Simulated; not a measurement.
Computed results, one entry a study.

```cif
data_mg4fe
_symmetry_space_group_name_H-M 'P 1'
_symmetry_Int_Tables_number 1
_cell_length_a 6.4200
_cell_length_b 3.2100
_cell_length_c 27.3263
_cell_angle_alpha 90.000
_cell_angle_beta 90.000
_cell_angle_gamma 60.000
_cell_volume 487.70
loop_
_atom_site_label
_atom_site_type_symbol
_atom_site_fract_x
_atom_site_fract_y
_atom_site_fract_z
_atom_site_occupancy
Mg1 Mg 0.00000 0.00000 0.31106 1
Mg2 Mg 0.50000 0.00000 0.31106 1
Mg3 Mg 0.33333 0.66667 0.40644 1
Mg4 Mg 0.83333 0.66667 0.40644 1
Mg5 Mg 0.00000 0.00000 0.50357 1
Mg6 Mg 0.50000 0.00000 0.50357 1
Mg7 Mg 0.33333 0.66667 0.59981 1
Mg8 Mg 0.83333 0.66667 0.59981 1
Fe9 Fe 0.00000 0.00000 0.67499 1
Fe10 Fe 0.50000 0.00000 0.67499 1
_calc_subject 'Simulated STM of Fe monolayer on Mg(0001), started ferromagnetic'
_calc_method 'plane-wave DFT, PBE, built-in PAW; Tersoff-Hamann images (and 1 further level or step)'
_calc_program 'unnamed code'
_calc_settings_of_one_run 'cutoff 420 eV, 12×24×1 k-mesh, Fermi-Dirac occupations, smearing width 0.05 eV, collinear spin, surface Fe monolayer on Mg(0001), started ferromagnetic, biases (-0.2, -0.7, -1.5, 0.2, 0.7, 1.5) V, heights (2.5, 4) Å, starting moments 0 0 0 0 0 0 0 0 3 3 μB'
_calc_cost '4 runs, 28 min in all on 4 threads of Intel Xeon Platinum 8375C at 2.90GHz (Ice Lake), shared host (the runs of this entry)'
_calc_notes 'The run is spin-polarised, with a total moment of 6.04 μB a cell (absolute 6.73). The program’s warnings: published levels not confirmed and xc potential rough in thin density. The in-plane cell was held at the value typed in, not relaxed.'
_calc_work_function '4.06 eV'
_calc_filled_states_sample_bias_minus_0p2_v_setpoint_the_mean_density_at_2p5_a 'corrugation 0.10 Å, highest over Fe'
_calc_filled_states_sample_bias_minus_0p2_v_setpoint_the_mean_density_at_4_a 'corrugation 0.011 Å, highest over Fe'
_calc_filled_states_sample_bias_minus_0p7_v_setpoint_the_mean_density_at_2p5_a 'corrugation 0.14 Å, highest over Fe'
_calc_filled_states_sample_bias_minus_0p7_v_setpoint_the_mean_density_at_4_a 'corrugation 0.020 Å, highest over Fe'
_calc_filled_states_sample_bias_minus_1p5_v_setpoint_the_mean_density_at_2p5_a 'corrugation 0.12 Å, highest over Fe'
_calc_filled_states_sample_bias_minus_1p5_v_setpoint_the_mean_density_at_4_a 'corrugation 0.018 Å, highest over Fe'
_calc_empty_states_sample_bias_plus_0p2_v_setpoint_the_mean_density_at_2p5_a 'corrugation 0.033 Å, highest over Fe'
_calc_empty_states_sample_bias_plus_0p2_v_setpoint_the_mean_density_at_4_a 'corrugation 0.0047 Å, too flat to name a site'
_calc_empty_states_sample_bias_plus_0p7_v_setpoint_the_mean_density_at_2p5_a 'corrugation 0.069 Å, highest over Fe'
_calc_empty_states_sample_bias_plus_0p7_v_setpoint_the_mean_density_at_4_a 'corrugation 0.0073 Å, too flat to name a site'
_calc_empty_states_sample_bias_plus_1p5_v_setpoint_the_mean_density_at_2p5_a 'corrugation 0.13 Å, highest over Fe'
_calc_empty_states_sample_bias_plus_1p5_v_setpoint_the_mean_density_at_4_a 'corrugation 0.021 Å, highest over Fe'
```

[Logs are printed without paths, hosts, clocks, repeated set-up lines and the standing remarks that a program may print on its own settings, such as how far it seeks lower states.]

[Hosts, paths, dates, database ids (printed as entryN), source tags and the programs' standing remarks are cut or masked in the printed files.]
